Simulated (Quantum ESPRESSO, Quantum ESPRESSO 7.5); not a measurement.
# 1T-ZrS2, 2 layers, AA stacking, stepped through the field along the normal

Aim: how the results for 1T-ZrS2, 2 layers, AA stacking change with the field along the normal.

Program: Quantum ESPRESSO 7.5. Level of theory: plane-wave DFT, PBE, GBRV ultrasoft pseudopotentials (geometry by pw.x at PBE-D3(BJ), GBRV ultrasoft). Results are calculated unless marked as measured.

### 1. Starting point

The cell holds 6 atoms: 4 S and 2 Zr. Cell: a = 3.680 Å, b = 3.680 Å, c = 26.502 Å, α = 90.0°, β = 90.0°, γ = 120.0°. It derives from ZrS2. Vacuum lies along c.

Set-up: Cell and atoms are relaxed without a field with a D3(BJ) correction and then held. Sawtooth field with dipole correction, 17 Å of vacuum in the starting cell, Fermi-Dirac smearing of 0.002 Ry; bands along a path at each field.

Members -0.05, 0.1, -0.1, 0.2, -0.2, 0.3 and -0.3 took the same steps and show in the table alone.

### 2. Variable-cell relaxation of the reference

What the set-up leaves free in this member is relaxed.

ref.relax.in reads:

```
&control
  prefix = 'ref.relax'
  outdir = './out'
  pseudo_dir = './pseudo'
  nstep = 80
  forc_conv_thr = 0.0004
  calculation = 'vc-relax'
  etot_conv_thr = 1e-06
/
&system
  ibrav = 0
  nat = 6
  ntyp = 2
  ecutwfc = 50
  ecutrho = 250
  vdw_corr = 'grimme-d3'
  dftd3_version = 4
  occupations = 'smearing'
  smearing = 'fd'
  degauss = 0.004
/
&electrons
  conv_thr = 1e-09
  mixing_beta = 0.4
  electron_maxstep = 120
  mixing_mode = 'plain'
/
&ions
/
&cell
  cell_dofree = '2Dxy'
  press_conv_thr = 0.3
/
ATOMIC_SPECIES
  S   32.0600  s_pbe_v1.4.uspp.F.UPF
  Zr  91.2240  zr_pbe_v1.uspp.F.UPF
CELL_PARAMETERS angstrom
  3.68000000000000 0.00000000000000 0.00000000000000
  -1.84000000000000 3.18697348592673 0.00000000000000
  0.00000000000000 0.00000000000000 26.50160826033059
ATOMIC_POSITIONS crystal
  S   0.666666666700 0.333333333300 0.320735251857
  Zr  0.000000000000 0.000000000000 0.380180778695
  S   0.333333333300 0.666666666700 0.439626305533
  S   0.666666666700 0.333333333300 0.560373694467
  Zr  0.000000000000 0.000000000000 0.619819221305
  S   0.333333333300 0.666666666700 0.679264748143
K_POINTS automatic
  12 12 1 0 0 0
```

Started as:

```console
> OMP_NUM_THREADS=1 mpirun -n 4 pw.x -nk 4 -in ref.relax.in > ref.relax.out
```

Output:

```text
Program PWSCF v.7.5 starts
[citation notice left out]

     Parallel version (MPI & OpenMP), running on       4 processor cores
     Number of MPI processes:                 4
     Threads/MPI process:                     1

     MPI processes distributed on     1 nodes
[...]
Current dimensions of program PWSCF are:
     Max number of different atomic species (ntypx) = 10
     Max number of k-points (npk) =  40000
     Max angular momentum in pseudopotentials (lmaxx) =  4
     Message from routine setup:
     using ibrav=0 with symmetry is DISCOURAGED, use correct ibrav instead

     K-points division:     npool     =       4
     Subspace diagonalization in iterative solution of the eigenvalue problem:
     a serial algorithm will be used

     G-vector sticks info
     --------------------
     sticks:   dense  smooth     PW     G-vecs:    dense   smooth      PW
     Sum         847     673    199               140299   100293   16113

     Using Slab Decomposition

     bravais-lattice index     =            0
     lattice parameter (alat)  =       6.9542  a.u.
     unit-cell volume          =    2097.4668 (a.u.)^3
     number of atoms/cell      =            6
     number of atomic types    =            2
     number of electrons       =        48.00
     number of Kohn-Sham states=           29
     kinetic-energy cutoff     =      50.0000  Ry
     charge density cutoff     =     250.0000  Ry
     scf convergence threshold =      1.0E-09
     mixing beta               =       0.4000
     number of iterations used =            8  plain     mixing
     energy convergence thresh.=      1.0E-06
     force convergence thresh. =      4.0E-04
     press convergence thresh. =      3.0E-01
     Exchange-correlation= SLA  PW   PBE  PBE
                           (   1   4   3   4   0   0   0)
     nstep                     =           80

     celldm(1)=   6.954192  celldm(2)=   0.000000  celldm(3)=   0.000000
     celldm(4)=   0.000000  celldm(5)=   0.000000  celldm(6)=   0.000000

     crystal axes: (cart. coord. in units of alat)
               a(1) = (   1.000000   0.000000   0.000000 )
               a(2) = (  -0.500000   0.866025   0.000000 )
               a(3) = (   0.000000   0.000000   7.201524 )

     reciprocal axes: (cart. coord. in units 2 pi/alat)
               b(1) = (  1.000000  0.577350 -0.000000 )
               b(2) = (  0.000000  1.154701  0.000000 )
               b(3) = (  0.000000 -0.000000  0.138859 )

     PseudoPot. # 1 for S  read from file:
     ./pseudo/s_pbe_v1.4.uspp.F.UPF
     Pseudo is Ultrasoft + core correction, Zval =  6.0
     Generated by new atomic code, or converted to UPF format
     Using radial grid of  907 points,  6 beta functions with:
                l(1) =   0
                l(2) =   0
                l(3) =   1
                l(4) =   1
                l(5) =   2
                l(6) =   2
     Q(r) pseudized with  8 coefficients,  rinner =    1.300   1.300   1.300
                                                       1.300   1.300

     PseudoPot. # 2 for Zr read from file:
     ./pseudo/zr_pbe_v1.uspp.F.UPF
     Pseudo is Ultrasoft + core correction, Zval = 12.0
     Generated by new atomic code, or converted to UPF format
     Using radial grid of  887 points,  6 beta functions with:
                l(1) =   0
                l(2) =   0
                l(3) =   1
                l(4) =   1
                l(5) =   2
                l(6) =   2
     Q(r) pseudized with  6 coefficients,  rinner =    1.200   1.200   1.200
                                                       1.200   1.200

     atomic species   valence    mass     pseudopotential
     S                 6.00    32.06000     S ( 1.00)
     Zr               12.00    91.22400     Zr( 1.00)

     12 Sym. Ops., with inversion, found

   Cartesian axes

     site n.     atom                  positions (alat units)
         1        S      tau(   1) = (   0.5000000   0.2886751   2.3097826  )
         2        Zr     tau(   2) = (   0.0000000   0.0000000   2.7378810  )
         3        S      tau(   3) = (  -0.0000000   0.5773503   3.1659794  )
         4        S      tau(   4) = (   0.5000000   0.2886751   4.0355446  )
         5        Zr     tau(   5) = (   0.0000000   0.0000000   4.4636430  )
         6        S      tau(   6) = (  -0.0000000   0.5773503   4.8917414  )

     --------------------------------------------
     DFT-D3 Dispersion Correction (3-body terms):
     --------------------------------------------
       Reference C6 values for interpolation:

         atom   Coordination number   C6
         S          0.000           268.01
         S          0.995           261.99
         S          1.990           251.62
         Zr         0.000          3645.44
         Zr         1.935          1137.36
         Zr         3.911           917.38

       Values used:

         atom   Coordination number  R0_AB[au]  C6      C8
         S          3.068            3.128    251.62  12327.26
         Zr         9.080            3.836    917.38 152111.45
         S          3.106            3.128    251.62  12327.26
         S          3.106            3.128    251.62  12327.26
         Zr         9.080            3.836    917.38 152111.45
         S          3.068            3.128    251.62  12327.26

         Molecular C6 ( Ry / a.u.^6 ) =     15314.16

     number of k points=    19  Fermi-Dirac smearing, width (Ry)=  0.0040
                       cart. coord. in units 2pi/alat
        k(    1) = (   0.0000000   0.0000000   0.0000000), wk =   0.0138889
        k(    2) = (   0.0000000   0.0962250   0.0000000), wk =   0.0833333
        k(    3) = (   0.0000000   0.1924501   0.0000000), wk =   0.0833333
        k(    4) = (   0.0000000   0.2886751   0.0000000), wk =   0.0833333
        k(    5) = (   0.0000000   0.3849002   0.0000000), wk =   0.0833333
        k(    6) = (   0.0000000   0.4811252   0.0000000), wk =   0.0833333
        k(    7) = (   0.0000000  -0.5773503   0.0000000), wk =   0.0416667
        k(    8) = (   0.0833333   0.1443376   0.0000000), wk =   0.0833333
        k(    9) = (   0.0833333   0.2405626   0.0000000), wk =   0.1666667
        k(   10) = (   0.0833333   0.3367877   0.0000000), wk =   0.1666667
[...]
k(   19) = (   0.3333333   0.5773503   0.0000000), wk =   0.0277778

     Dense  grid:   140299 G-vectors     FFT dimensions: (  36,  36, 256)

     Smooth grid:   100293 G-vectors     FFT dimensions: (  32,  32, 225)

     Estimated max dynamical RAM per process >     252.43 MB

[...]
total cpu time spent up to now is      113.1 secs

     per-process dynamical memory:   143.5 Mb

     Self-consistent Calculation

     iteration #  1     ecut=    50.00 Ry     beta= 0.40
     Davidson diagonalization with overlap
     ethr =  1.00E-06,  avg # of iterations =  8.2

     negative rho (up, down):  1.289E-01 0.000E+00

     total cpu time spent up to now is      120.9 secs

     total energy              =    -295.50174177 Ry
     estimated scf accuracy    <       0.00275706 Ry

[...]
iteration # 13     ecut=    50.00 Ry     beta= 0.40
[...]
negative rho (up, down):  1.290E-01 0.000E+00

[...]
End of self-consistent calculation

[...]
the Fermi energy is     0.0675 ev

!    total energy              =    -295.50280307 Ry
     estimated scf accuracy    <          1.7E-10 Ry
     smearing contrib. (-TS)   =      -0.00000180 Ry
     internal energy E=F+TS    =    -295.50280127 Ry

     The total energy is F=E-TS. E is the sum of the following terms:
     one-electron contribution =   -1934.61176802 Ry
     hartree contribution      =     970.76402859 Ry
     xc contribution           =     -69.24660214 Ry
     ewald contribution        =     737.71204623 Ry
     DFT-D3 Dispersion         =      -0.12050593 Ry

     convergence has been achieved in  13 iterations

     negative rho (up, down):  1.290E-01 0.000E+00

     Forces acting on atoms (cartesian axes, Ry/au):

     atom    1 type  1   force =    -0.00000000    0.00000000    0.02530771
     atom    2 type  2   force =     0.00000000    0.00000000    0.00152030
     atom    3 type  1   force =     0.00000000    0.00000000   -0.02238535
     atom    4 type  1   force =     0.00000000    0.00000000    0.02238535
     atom    5 type  2   force =     0.00000000    0.00000000   -0.00152030
     atom    6 type  1   force =    -0.00000000    0.00000000   -0.02530771

     Total force =     0.047831     Total SCF correction =     0.000060

     Computing stress (Cartesian axis) and pressure

     negative rho (up, down):  1.290E-01 0.000E+00
          total   stress  (Ry/bohr**3)                   (kbar)     P=      -15.05
  -0.00007410  -0.00000000   0.00000000          -10.90       -0.00        0.00
  -0.00000000  -0.00007410   0.00000000           -0.00      -10.90        0.00
   0.00000000   0.00000000  -0.00015882            0.00        0.00      -23.36

     Energy error            =      9.3E-03 Ry
     Gradient error          =      2.5E-02 Ry/Bohr
     Cell gradient error     =      1.1E+01 kbar

     number of scf cycles    =   3
     number of bfgs steps    =   2

     enthalpy           old  =    -295.4934578740 Ry
     enthalpy           new  =    -295.5028030700 Ry

     CASE: enthalpy          _new < enthalpy          _old

     new trust radius        =       0.0875977856 bohr
     new conv_thr            =       0.0000000006 Ry

     new unit-cell volume =   2029.06151 a.u.^3 (   300.67589 Ang^3 )
     density =      1.71583 g/cm^3

CELL_PARAMETERS (angstrom)
   3.619494112  -0.000000000   0.000000000
  -1.809747056   3.134573850   0.000000000
   0.000000000   0.000000000  26.501608260

ATOMIC_POSITIONS (crystal)
S                0.6666666667        0.3333333333        0.3247105468
Zr               0.0000000000       -0.0000000000        0.3803494945
S                0.3333333333        0.6666666667        0.4359499618
S                0.6666666667        0.3333333333        0.5640500382
Zr              -0.0000000000       -0.0000000000        0.6196505055
S                0.3333333333        0.6666666667        0.6752894532

[...]
NEW-OLD atomic charge density approx. for the potential
     New effective cutoffs (rho, wfc):  258.26   51.66

     Check: negative core charge=   -0.000001

     negative rho (up, down):  1.297E-01 0.000E+00

     total cpu time spent up to now is      167.5 secs

     per-process dynamical memory:   143.5 Mb

[...]
!    total energy              =    -295.50753717 Ry
[...]
Total force =     0.003718     Total SCF correction =     0.000029
[...]
number of bfgs steps    =   3
[...]
new trust radius        =       0.0088639607 bohr
[...]
!    total energy              =    -295.50763259 Ry
[...]
Total force =     0.004913     Total SCF correction =     0.000004
[...]
number of bfgs steps    =   4
[...]
new trust radius        =       0.0157340606 bohr
[...]
!    total energy              =    -295.50777243 Ry
[...]
Total force =     0.006436     Total SCF correction =     0.000032
[...]
number of bfgs steps    =   5
[...]
new trust radius        =       0.0173074667 bohr
[...]
!    total energy              =    -295.51031739 Ry
[...]
Total force =     0.019683     Total SCF correction =     0.000015
[...]
number of bfgs steps    =  16
[...]
new trust radius        =       0.1658013400 bohr
[...]
Self-consistent Calculation

     iteration #  1     ecut=    50.00 Ry     beta= 0.40
     Davidson diagonalization with overlap
     ethr =  1.00E-06,  avg # of iterations = 12.0

     negative rho (up, down):  1.299E-01 0.000E+00

     total cpu time spent up to now is      858.1 secs

     total energy              =    -295.50904894 Ry
     estimated scf accuracy    <       0.00625543 Ry

[...]
iteration # 13     ecut=    50.00 Ry     beta= 0.40
[...]
negative rho (up, down):  1.303E-01 0.000E+00

[...]
End of self-consistent calculation

          k = 0.0000 0.0000 0.0000 ( 12527 PWs)   bands (ev):

   -49.2244 -49.2244 -27.3071 -27.3066 -27.1423 -27.1423 -27.1423 -27.1423
   -13.0432 -12.8513 -11.8511 -11.5972  -4.6018  -3.9326  -3.1387  -3.1387
    -3.1098  -3.1098  -1.7146  -0.7019  -0.4961  -0.4961  -0.4004  -0.4004
     1.2544   1.2544   1.2800   1.2800   2.1711

          k = 0.0000 0.0972 0.0000 ( 12515 PWs)   bands (ev):

   -49.2230 -49.2230 -27.3029 -27.3024 -27.1620 -27.1620 -27.1465 -27.1465
   -12.9691 -12.7780 -11.8569 -11.6148  -4.5157  -3.8674  -3.3118  -3.2141
    -3.0974  -3.0623  -1.4731  -0.9969  -0.8718  -0.7109  -0.6003  -0.5932
     1.3222   1.3598   1.5081   1.5367   2.2549

          k = 0.0000 0.1945 0.0000 ( 12505 PWs)   bands (ev):

   -49.2191 -49.2191 -27.2913 -27.2908 -27.2153 -27.2153 -27.1579 -27.1579
   -12.7628 -12.5751 -11.8705 -11.6611  -4.2983  -3.7341  -3.6008  -3.3029
    -2.9967  -2.9454  -1.9234  -1.8224  -1.0911  -1.0677  -0.9654  -0.5470
     1.2701   1.3005   2.0170   2.0232   2.4925

          k = 0.0000 0.2917 0.0000 ( 12496 PWs)   bands (ev):

   -49.2138 -49.2138 -27.2899 -27.2898 -27.2725 -27.2722 -27.1734 -27.1734
   -12.4774 -12.2997 -11.8741 -11.7111  -4.1631  -3.7408  -3.5835  -3.3030
    -2.9050  -2.8308  -2.8203  -2.5485  -1.3790  -1.2420  -1.0493  -0.7040
     1.0761   1.1177   2.4523   2.4918   2.7745

          k = 0.0000 0.3889 0.0000 ( 12526 PWs)   bands (ev):

   -49.2085 -49.2085 -27.3587 -27.3587 -27.2581 -27.2578 -27.1889 -27.1889
   -12.2294 -12.0816 -11.8080 -11.6882  -4.2978  -4.0524  -3.7042  -3.3341
    -3.0442  -2.8900  -2.7939  -2.5106  -1.4923  -1.4703  -1.3408  -0.9842
     0.8710   0.9475   2.7602   2.8109   3.0369

          k = 0.0000 0.4861 0.0000 ( 12538 PWs)   bands (ev):

   -49.2046 -49.2046 -27.4096 -27.4095 -27.2463 -27.2460 -27.2002 -27.2002
   -12.1341 -12.0389 -11.6382 -11.5469  -4.6645  -4.5461  -3.6465  -3.2179
    -2.9305  -2.8217  -2.7361  -2.4913  -1.8363  -1.4888  -1.3195  -1.2356
     0.7337   0.8260   2.9661   2.9929   3.2643

[...]
1.5460   1.6680   2.2372   2.4332   3.2742
[key lines of the parts left out:]
total energy              =    -295.51070448 Ry
the Fermi energy is     0.1148 ev
convergence has been achieved in  14 iterations
```

Wall time 19 min (4 MPI ranks of Arm Neoverse V1, shared host); peak memory 1.2 GiB.

Step by step (22 of 23):

```csv
step,energy less that of the first step (eV),largest force (eV/Å),volume (Å³)
1,0.0000,1.3650,310.81
2,-0.1733,1.0339,307.85
3,-0.3005,0.6507,304.78
4,-0.3649,0.0404,300.68
5,-0.3662,0.0805,301.27
6,-0.3681,0.1063,302.32
7,-0.3701,0.1033,303.48
8,-0.3721,0.0657,305.04
9,-0.3727,0.0435,305.44
10,-0.3733,0.0737,305.53
11,-0.3740,0.0992,305.51
13,-0.3775,0.1565,305.39
14,-0.3809,0.1887,305.30
15,-0.3860,0.2227,305.13
16,-0.3937,0.2586,304.94
17,-0.4027,0.2753,304.73
18,-0.4080,0.2218,304.44
19,-0.4124,0.1643,304.39
20,-0.4170,0.0040,304.42
21,-0.4170,0.0012,304.61
22,-0.4170,0.0005,304.67
23,-0.4170,0.0005,304.67
```

```csv
cell as run,before,after,change
a (Å),3.680,3.643,-1.0 %
b (Å),3.680,3.643,-1.0 %
```

The atoms that moved most (Å, along periodic axes as changes of fractional coordinates times the final cell, across vacuum about the mean position):

```csv
atom,dx,dy,dz,length
S6,0.000,0.000,-0.408,0.408
S1,0.000,0.000,0.408,0.408
Zr2,0.000,0.000,0.293,0.293
Zr5,0.000,0.000,-0.293,0.293
S4,0.000,0.000,-0.174,0.174
S3,0.000,0.000,0.174,0.174
```

Final coordinates:

```xyz
6
Lattice="3.6434 0.0000 0.0000 -1.8217 3.1553 0.0000 0.0000 0.0000 26.5016" Properties=species:S:1:pos:R:3
S     1.8217    1.0518    8.9080
Zr    0.0000    0.0000   10.3681
S     0.0000    2.1035   11.8252
S     1.8217    1.0518   14.6764
Zr    0.0000    0.0000   16.1335
S     0.0000    2.1035   17.5936
```

 The last row is no step: it is a fresh SCF in the final cell with a new plane-wave basis, +0 meV from the row before.

This step gave:

```
free energy  : -4020.6369 eV
Fermi energy : 0.1026 eV
```

(Part 1 of 4 ends here.)

[Logs are printed without paths, hosts, clocks, repeated set-up lines and the standing remarks that a program may print on its own settings, such as how far it seeks lower states.]

[Hosts, paths, dates, database ids (printed as entryN), source tags and the programs' standing remarks are cut or masked in the printed files.]

[Maps of the electrostatic potential energy from the unnamed code leave out the sawtooth potential of an applied field or a dipole correction, so their vacuum need not be flat; planar profiles and work functions include it.]
